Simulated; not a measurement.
# Honeycomb CdO monolayer in a perpendicular field, part 2 of 2

Wanted: the out-of-plane response of the honeycomb CdO monolayer. A positive field points along +c.

Plane-wave DFT, PBE-D3(BJ), built-in PAW.

So far. Step 2 (Relaxation): The lattice constant a goes from 3.680 to 3.658 Å.

### 3. Single point, field 0, start network

A sawtooth potential applies the field, turning back in the middle of the vacuum. With the dipole correction the typed value is the field outside the slab. The induced dipole is small, so the SCF threshold is tight.

The cell differs from the one that the last finished run ended in (c 31.000 → 18.000 Å).

Input file input.yaml:

```yaml
crystal:
  lattice:
    - [3.657925174, 0.0, 0.0]
    - [-1.828962587, 3.1678561258, 0.0]
    - [0.0, 0.0, 18.0]
  atoms:
    - { symbol: O, position: [0.6666666667, 0.3333333333, 0.5] }
    - { symbol: Cd, position: [0.3333333333, 0.6666666667, 0.5] }
kpoints:
  mp_grid: { grid: [18, 18, 1] }
  band_path:
    path: [[0, 0, 0], [0.5, 0, 0], [0.33333333, 0.33333333, 0], [0, 0, 0]]
    npoints: 16
hamiltonian:
  xc: pbe
  dispersion: d3bj
scf:
  occupations: { method: fermi_dirac, width: 0.02585 }
  convergence: { dr2_threshold: 1.0e-10 }
efield:
  axis: 3
  dipole_correction: true
  ramp_position: 0.97
  ramp_width: 0.06
  amplitude: 0
output:
  dos: { projected: true, e_range: [-6, 5] }
  write_potential: true
  write_density: true
  volumetric_format: npy
  elf: true
```

Launch:

```
dft run input.yaml --threads 2 --pin off --max-ram 3072MiB --backend cpu --events-out ev --progress --plain --runs-dir out
```

Numbers of over 12 decimals in the logs are rounded to 6 here.

The program printed:

```text
[...]
Crystal: 2 atoms, lattice volume = 208.580 Å³
Basis set: ecut = 420 eV, 4045 PW (Γ)
Bands: 17, of which v1, the nominal top of the filled ones, is band 13 counted from 1 (12 counted from 0)
Symmetry: 6 space group operations
k-points: 37 of 324 (time reversal used)
[...]
SCF iter   1: F=—  HF=-8821.082097 eV  |F-HF|=—  |Δ(HF+E_count)|=         —  Δρ=1.82e-3  dr2=4.06e-3  ethr=1.77e-3  p=0.000 e·Å  D=8.45e-15 V/Å  ΔV_dip=-0.00 eV  dr2_dipole=3.44e-11  V_vac-E_F(+/−)=4.39/4.39 eV  ⟨swp⟩=6.3  Hψ=3440  notcnv=0
efield: sawtooth ramp at fractional position 0.9700 (set: `efield.ramp_position`, or a place that a band, a saddle search or an elastic batch's reference lends), width 0.0600; the density the first Hamiltonian is built on has a dipole p = 0.000 e·Å; the dipole correction subtracts the counter field D = 8.45e-15 V/Å, which shifts the + side's vacuum level by -0.00 eV against the − side's; the planar-averaged density in the ramp window peaks in size at 2.8e-6 e/Å³
[...]
SCF iter   2: F=—  HF=-8821.082018 eV  |F-HF|=—  |Δ(HF+E_count)|=   7.87e-5  Δρ=8.95e-4  dr2=9.89e-4  ethr=1.56e-5  p=-0.000 e·Å  D=-3.86e-6 V/Å  ΔV_dip=0.00 eV  dr2_dipole=7.25e-11  V_vac-E_F(+/−)=4.53/4.53 eV  ⟨swp⟩=2.2  Hψ=1259  notcnv=0
[...]
SCF iter   9: F=-8821.082509 eV  HF=-8821.082509 eV  |F-HF|=3.64e-12  |Δ(HF+E_count)|=  2.55e-10  Δρ=8.83e-8  dr2=1.30e-11  ethr=1.00e-12  p=-0.000 e·Å  D=-9.56e-8 V/Å  ΔV_dip=0.00 eV  dr2_dipole=4.90e-14  V_vac-E_F(+/−)=4.61/4.61 eV  ⟨swp⟩=1.5  Hψ=1817  notcnv=0
the search or the solves at the SCF's close seem to have found levels that the self-consistency loop had missed (the run counts 6). By its estimate they hold under 1e-12 electrons; where the run keeps them, the occupations were computed again with them
SCF 1 converged in 9 iterations: F = -8821.082509 eV  dr2 = 1.30e-11
[...]
NSCF: frozen V_eff on 49 k-points
efield: sawtooth ramp at fractional position 0.9700 (kept from the solve that this one continues, or follows in the run), width 0.0600; the density the first Hamiltonian is built on has a dipole p = -0.000 e·Å; the dipole correction subtracts the counter field D = -9.56e-8 V/Å, which shifts the + side's vacuum level by +0.00 eV against the − side's; the planar-averaged density in the ramp window peaks in size at 2.0e-6 e/Å³
[...]
SCF converged after 9 iterations
Free energy (F): -8821.082509 eV
[...]
Internal energy: -8821.082509 eV  (E = F + TS)
E sigma→0 (E₀):  -8821.082509 eV
Fermi energy:    -2.422569 eV
Dipole field:    D = 0.000000 V/Å  (p = 0.000000 e·Å, saw-weighted, corrected)
Work function:   Φ+ = 4.6066 eV   Φ− = 4.6065 eV
Levels:          The Fermi level and band energies are counted from a zero that moves with the ramp; work functions are not
[...]
--- Band table (eV; the first three rows and the last of 37) ---
  k-point 0: bands = [... 9 lower, -9.2596, -4.6274, -2.8394, -2.8394, -2.0342, 1.2292, 2.0024, 2.8350]
  k-point 1: bands = [... 9 lower, -9.2526, -4.5940, -3.0723, -2.8863, -1.8056, 1.2572, 2.0506, 2.8838]
  k-point 2: bands = [... 9 lower, -9.2328, -4.4985, -3.5113, -3.0209, -1.3769, 1.3401, 2.1946, 3.0295]
  k-point 36: bands = [... 9 lower, -8.6189, -6.0867, -5.6923, -3.3917, 3.0162, 3.2744, 4.7112, 5.4520]
```

Run time: 24 s. Hardware: 2 threads of Intel Xeon at 2.50GHz (Skylake/Cascade Lake), shared host; peak memory 0.5 GiB.

Reading the cycles: dr2 is the Hartree energy of the density residual (eV), the measure of convergence; HF is the Harris–Foulkes estimate of the energy, which meets the free energy F at convergence.

Numbers from this step:

```
dipole along the normal            : 2.26e-7 e·Å
gap along the path                 : 0.8052 eV
smallest direct gap along the path : 0.8052 eV
ionisation energy, upper face      : 5.023 eV
electron affinity, upper face      : 4.218 eV
gap, the smaller of path and mesh  : 0.8052 eV
```

Running mean over a fixed 2.7 Å (it still follows the layers) of the planar mean; the ramp of the sawtooth is left out. Electron's electrostatic potential energy less the Fermi level against z:

| z (Å) | electron's electrostatic potential energy less the Fermi level (eV) |
| --- | --- |
| 2.88 | 4.61 |
| 3.17 | 4.61 |
| 3.60 | 4.61 |
| 3.89 | 4.61 |
| 4.18 | 4.61 |
| 4.46 | 4.61 |
| 4.90 | 4.60 |
| 5.18 | 4.60 |
| 5.47 | 4.60 |
| 5.90 | 4.57 |
| 6.19 | 4.53 |
| 6.48 | 4.44 |
| 6.91 | 3.98 |
| 7.20 | 3.18 |
| 7.49 | 1.88 |
| 7.78 | 0.365 |
| 8.21 | -1.39 |
| 8.50 | -1.94 |
| 8.78 | -2.15 |
| 9.22 | -2.15 |
| 9.50 | -1.94 |
| 9.79 | -1.39 |
| 10.22 | 0.365 |
| 10.51 | 1.88 |
| 10.80 | 3.18 |
| 11.09 | 3.98 |
| 11.52 | 4.44 |
| 11.81 | 4.53 |
| 12.10 | 4.57 |
| 12.53 | 4.60 |
| 12.82 | 4.60 |
| 13.10 | 4.60 |
| 13.54 | 4.61 |
| 13.82 | 4.61 |
| 14.11 | 4.61 |
| 14.40 | 4.61 |
| 14.83 | 4.61 |
| 15.12 | 4.61 |

The density of states has structure finer than the step of the table below, so its rows give means over 0.25 eV, whole bins alone (the curve runs from -6 to 2.38 eV). Peaks (eV: height): -3.680: 3.37, -2.000: 3.21, -1.560: 3.38, -1.090: 6.31.

Density of states against energy, zero at the Fermi level of the run, which the smearing sets inside the gap; means over each step:

| energy (eV) | density of states (states/eV a cell) |
| --- | --- |
| -4.25 | 0 |
| -4.00 | 0.0609 |
| -3.75 | 2.30 |
| -3.50 | 1.17 |
| -3.25 | 0.924 |
| -3.00 | 1.03 |
| -2.75 | 1.07 |
| -2.50 | 1.14 |
| -2.25 | 1.52 |
| -2.00 | 2.66 |
| -1.75 | 2.13 |
| -1.50 | 2.12 |
| -1.25 | 3.36 |
| -1.00 | 3.16 |
| -0.75 | 0.664 |
| -0.50 | 0.458 |
| -0.25 | 0 |
| 0.00 | 0 |
| 0.25 | 8.2e-5 |
| 0.50 | 0.0767 |
| 0.75 | 0.143 |
| 1.00 | 0.186 |
| 1.25 | 0.223 |
| 1.50 | 0.258 |
| 1.75 | 0.289 |
| 2.00 | 0.318 |
| 2.25 | 0.345 |

Layers: CdO from below. Projected DOS per atom against energy from the Fermi level; read off at these points:

| energy from the Fermi level (eV) | projected DOS per atom (states/eV) |
| --- | --- |
| -5.96 | 0 |
| -5.78 | 0 |
| -5.51 | 0 |
| -5.33 | 0 |
| -5.06 | 0 |
| -4.88 | 0 |
| -4.61 | 0 |
| -4.43 | 0 |
| -4.16 | 0 |
| -3.98 | 0 |
| -3.71 | 1.53 |
| -3.53 | 0.589 |
| -3.26 | 0.403 |
| -3.08 | 0.506 |
| -2.81 | 0.511 |
| -2.63 | 0.516 |
| -2.36 | 0.583 |
| -2.18 | 0.906 |
| -2.00 | 1.47 |
| -1.91 | 1.18 |
| -1.73 | 1.16 |
| -1.64 | 1.25 |
| -1.46 | 0.825 |
| -1.28 | 1.43 |
| -1.10 | 2.70 |
| -1.01 | 1.79 |
| -0.83 | 0.33 |
| -0.56 | 0.296 |
| -0.38 | 0.00317 |
| -0.11 | 0 |
| 0.07 | 0 |
| 0.34 | 0 |
| 0.52 | 0.0458 |
| 0.79 | 0.0732 |
| 0.97 | 0.0879 |
| 1.24 | 0.107 |
| 1.42 | 0.119 |
| 1.69 | 0.134 |
| 1.87 | 0.143 |
| 2.14 | 0.156 |
| 2.32 | 0.163 |

Electronic bands along the path, in eV, zero at the Fermi level of the run, which the smearing sets inside the gap:

| point | band 10 | band 11 | band 12 | band 13 | band 14 | band 15 | band 16 | band 17 |
| --- | --- | --- | --- | --- | --- | --- | --- | --- |
| Γ | -6.84 | -2.20 | -0.42 | -0.42 | 0.39 | 3.65 | 4.42 | 5.26 |
| halfway | -6.72 | -2.36 | -1.65 | -1.19 | 2.33 | 4.19 | 5.39 | 6.18 |
| M | -6.56 | -3.89 | -2.00 | -1.10 | 4.53 | 5.22 | 5.97 | 7.60 |
| halfway | -6.40 | -3.84 | -2.56 | -1.04 | 4.98 | 5.41 | 6.32 | 7.83 |
| K | -6.20 | -3.66 | -3.27 | -0.97 | 5.44 | 5.70 | 7.13 | 7.87 |
| halfway | -6.69 | -2.62 | -1.58 | -1.52 | 2.79 | 4.37 | 5.71 | 6.45 |
| Γ | -6.84 | -2.20 | -0.42 | -0.42 | 0.39 | 3.65 | 4.42 | 5.26 |

Electrostatic potential energy in the ca plane at fractional y = 0.333, with atoms of O within 0.2 Å of it. With pseudopotentials it is smooth inside the atoms' cores, unlike the true potential.

Ten even steps from '0' (-7.5 eV) to '9' (2.9 eV), each cell a mean:
```
99999999999999999999854799999999999999999999
99999999999999999999600299999999999999999999
99999999999999999999400099999999999999999999
99999999999999999999600299999999999999999999
99999999999999999999854789999999999999999999
99999999999999999987521468899999999999999999
99999999999999999887400267899999999999999999
99999999999999999987632478899999999999999999
```
Columns run along c (18.0 Å; values clipped at the 3rd and 97th percentile), rows up along a (3.7 Å). Atoms in or near the plane, at fractional coordinates: O at (0.50, 0.67).

Valence density in the ca plane at fractional y = 0.333, with atoms of O within 0.2 Å of it. It is the smooth field of the valence electrons, not physical close to the nuclei.

Values in e/Å³, 5 rows by 16 columns, each cell a mean:
```
0.0 0.0 0.0 0.0 0.0 0.0 0.0 0.5 0.8 0.0 0.0 0.0 0.0 0.0 0.0 0.0
0.0 0.0 0.0 0.0 0.0 0.0 0.0 2.1 3.2 0.1 0.0 0.0 0.0 0.0 0.0 0.0
0.0 0.0 0.0 0.0 0.0 0.0 0.0 0.6 0.9 0.0 0.0 0.0 0.0 0.0 0.0 0.0
0.0 0.0 0.0 0.0 0.0 0.0 0.0 0.2 0.2 0.0 0.0 0.0 0.0 0.0 0.0 0.0
0.0 0.0 0.0 0.0 0.0 0.0 0.0 0.2 0.2 0.0 0.0 0.0 0.0 0.0 0.0 0.0
```
Columns run along c (18.0 Å), rows up along a (3.7 Å). Atoms in or near the plane, at fractional coordinates: O at (0.50, 0.67).

ELF in the ca plane at fractional y = 0.333, with atoms of O within 0.2 Å of it. It is the smooth field of the valence electrons, not physical close to the nuclei.

Ten even steps from '0' (0.00) to '9' (0.82), each cell a mean:
```
00000000000000000012456531000000000000000000
00000000000000000025998974100000000000000000
00000000000000000137985985200000000000000000
00000000000000000025898973100000000000000000
00000000000000000012355431000000000000000000
00000000000000000001111110000000000000000000
00000000000000000001122210000000000000000000
00000000000000000001111110000000000000000000
```
Columns run along c (18.0 Å), rows up along a (3.7 Å). Atoms in or near the plane, at fractional coordinates: O at (0.50, 0.67).

The gap is 0.81 eV, with the valence edge 5.02 eV and the conduction edge 4.22 eV under the upper vacuum level.

### 4. Atoms held, field 0.1 V/Å

Changes to input.yaml since step 3:

```diff
@@ -22,7 +22,6 @@
   dipole_correction: true
-  ramp_position: 0.97
-  ramp_width: 0.06
-  amplitude: 0
+  ramp_position: 0.9167
+  ramp_width: 0.1667
+  amplitude: 0.1
 output:
-  dos: { projected: true, e_range: [-6, 5] }
   write_potential: true
@@ -30,2 +29 @@
   volumetric_format: npy
-  elf: true
```

The program printed:

```text
[...]
Crystal: 2 atoms, lattice volume = 208.580 Å³
Basis set: ecut = 420 eV, 4045 PW (Γ)
Bands: 17, of which v1, the nominal top of the filled ones, is band 13 counted from 1 (12 counted from 0)
Symmetry: 6 space group operations
k-points: 37 of 324 (time reversal used)
[...]
--- Band table (eV; the first three rows and the last of 37) ---
  k-point 0: bands = [... 9 lower, -9.2603, -4.6283, -2.8402, -2.8402, -2.0354, 1.1906, 1.9228, 2.7707]
  k-point 1: bands = [... 9 lower, -9.2533, -4.5949, -3.0730, -2.8870, -1.8069, 1.2204, 1.9677, 2.8198]
  k-point 2: bands = [... 9 lower, -9.2335, -4.4994, -3.5121, -3.0216, -1.3784, 1.3084, 2.1025, 2.9666]
  k-point 36: bands = [... 9 lower, -8.6196, -6.0875, -5.6931, -3.3925, 3.0084, 3.2797, 4.7045, 5.4355]
[key lines of the parts left out:]
SCF converged after 12 iterations
Free energy (F): -8821.083273 eV
Fermi energy:    -2.423579 eV
Dipole field:    D = 0.013246 V/Å  (p = 0.015268 e·Å, saw-weighted, corrected)
```

Run time: 25 s. Hardware: 2 threads; peak memory 0.47 GiB; 46 s of CPU time.

The dipole is 0.0153 e·Å, and the gap 0.805 eV.

### 5. Single point, field -0.1 V/Å

Changes to input.yaml since step 4:

```diff
@@ -24,3 +24,3 @@
   ramp_width: 0.1667
-  amplitude: 0.1
+  amplitude: -0.1
 output:
```

The program printed:

```text
[...]
Crystal: 2 atoms, lattice volume = 208.580 Å³
Basis set: ecut = 420 eV, 4045 PW (Γ)
Bands: 17, of which v1, the nominal top of the filled ones, is band 13 counted from 1 (12 counted from 0)
Symmetry: 6 space group operations
k-points: 37 of 324 (time reversal used)
[...]
--- Band table (eV; the first three rows and the last of 37) ---
  k-point 0: bands = [... 9 lower, -9.2601, -4.6281, -2.8400, -2.8400, -2.0353, 1.1907, 1.9228, 2.7706]
  k-point 1: bands = [... 9 lower, -9.2531, -4.5948, -3.0729, -2.8869, -1.8068, 1.2205, 1.9676, 2.8197]
  k-point 2: bands = [... 9 lower, -9.2333, -4.4993, -3.5119, -3.0215, -1.3783, 1.3086, 2.1025, 2.9665]
  k-point 36: bands = [... 9 lower, -8.6194, -6.0873, -5.6929, -3.3923, 3.0086, 3.2799, 4.7047, 5.4357]
[key lines of the parts left out:]
SCF converged after 12 iterations
Free energy (F): -8821.083273 eV
Fermi energy:    -2.423423 eV
Dipole field:    D = -0.013246 V/Å  (p = -0.015268 e·Å, saw-weighted, corrected)
```

The job ended after 27 s (2 threads; peak memory 0.47 GiB).

The dipole is -0.0153 e·Å, and the gap 0.805 eV.

### 6. Response, atoms held

This step: plane-wave DFT, PBE-D3(BJ), built-in PAW; response to a field along the normal, atoms held.

The dipoles give the slope, and the difference of two potentials shows where the field is screened.

Numbers from this step:

| Quantity | Value |
| --- | --- |
| equivalent conductor thickness p/(ε₀AE) | 2.384 Å |
| distance between the outer atoms | 0 Å |

The dipole of the cell by applied field:

| applied field (V/Å) | dipole of the cell (e·Å) |
| --- | --- |
| -0.1000 | -0.0153 |
| 0.0000 | 2.3e-7 |
| 0.1000 | 0.0153 |

Local field over the applied field, running mean. From the potentials at -0.1 and 0.1 V/Å; running mean over 2.5 Å. The local field over applied field by z:

| z (Å) | local field over applied field |
| --- | --- |
| 4.5 | 0.998 |
| 5.0 | 0.995 |
| 5.5 | 0.985 |
| 6.0 | 0.961 |
| 6.5 | 0.904 |
| 7.0 | 0.788 |
| 7.5 | 0.619 |
| 8.0 | 0.447 |
| 8.5 | 0.298 |
| 9.0 | 0.239 |
| 9.5 | 0.298 |
| 10.0 | 0.447 |
| 10.5 | 0.619 |
| 11.0 | 0.788 |
| 11.5 | 0.904 |
| 12.0 | 0.961 |
| 12.5 | 0.985 |
| 13.0 | 0.995 |
| 13.5 | 0.998 |

Electrons, planar mean, per unit field. Table of induced electron density by z:

z (Å), induced electron density (e/Å³ per V/Å) and a bar from the least value:
```
      4.5    0.00001 ###############
      5.0    0.00002 ###############
      5.5    0.00007 ###############
      6.0    0.00019 ################
      6.5    0.00048 #################
      7.0    0.00118 ###################
      7.5    0.00255 #########################
      8.0    0.00398 ##############################
      8.5    0.00176 ######################
      9.0    0.00000 ###############
      9.5   -0.00176 ########
     10.0   -0.00398 
     10.5   -0.00255 #####
     11.0   -0.00118 ###########
     11.5   -0.00048 #############
     12.0   -0.00019 ##############
     12.5   -0.00007 ###############
     13.0   -0.00002 ###############
     13.5   -0.00001 ###############
```

The smaller of the gaps on the path and on the k-mesh, counted as 0 under 0.03 eV. The gap stays at 0.805 eV for applied field from -0.1 to 0.1 V/Å.

By hand: between -0.1 and 0.1 V/Å the dipole changes by 0.03054 e·Å, a slope of 0.1527 e·Å²/V. A perfect conductor of thickness t has p = ε₀AEt, so t = 180.95 × 0.1527 / 11.588 = 2.38 Å (e/ε₀ = 180.95 V·Å, A in Å²).

The induced dipole is that of a conductor 2.38 Å thick.

### 7. What came out

```yaml
gap_without_field: 0.805 eV
ionisation_energy_upper_face: 5.02 eV
electron_affinity_upper_face: 4.22 eV
equivalent_conductor_thickness_atoms_held: 2.38 Å
```

The induced dipole equals that of a perfect conductor 2.38 Å thick, for a flat layer of atoms; an out-of-plane ε follows only once a thickness t is chosen, by 1 − 1/ε = 2.38 Å / t. The gap stays within 0.01 eV of 0.81 eV over the fields run, up to 0.1 V/Å in size. Semilocal functionals give gaps that are too small, and excitons are not included. Spin-orbit coupling is left out, which matters for the bands of elements this heavy.

[Logs are printed without paths, hosts, clocks, repeated set-up lines and the standing remarks that a program may print on its own settings, such as how far it seeks lower states.]

[Hosts, paths, dates, database ids (printed as entryN), source tags and the programs' standing remarks are cut or masked in the printed files.]

[Maps of the electrostatic potential energy from the program leave out the sawtooth potential of an applied field or a dipole correction, so their vacuum need not be flat; planar profiles and work functions include it.]

[The density of states shown here was stored with 400 of the rows of the run's finer table, so its peaks can read low, often by over a quarter, or be missed, and its means over a window can be off by a tenth or more.]
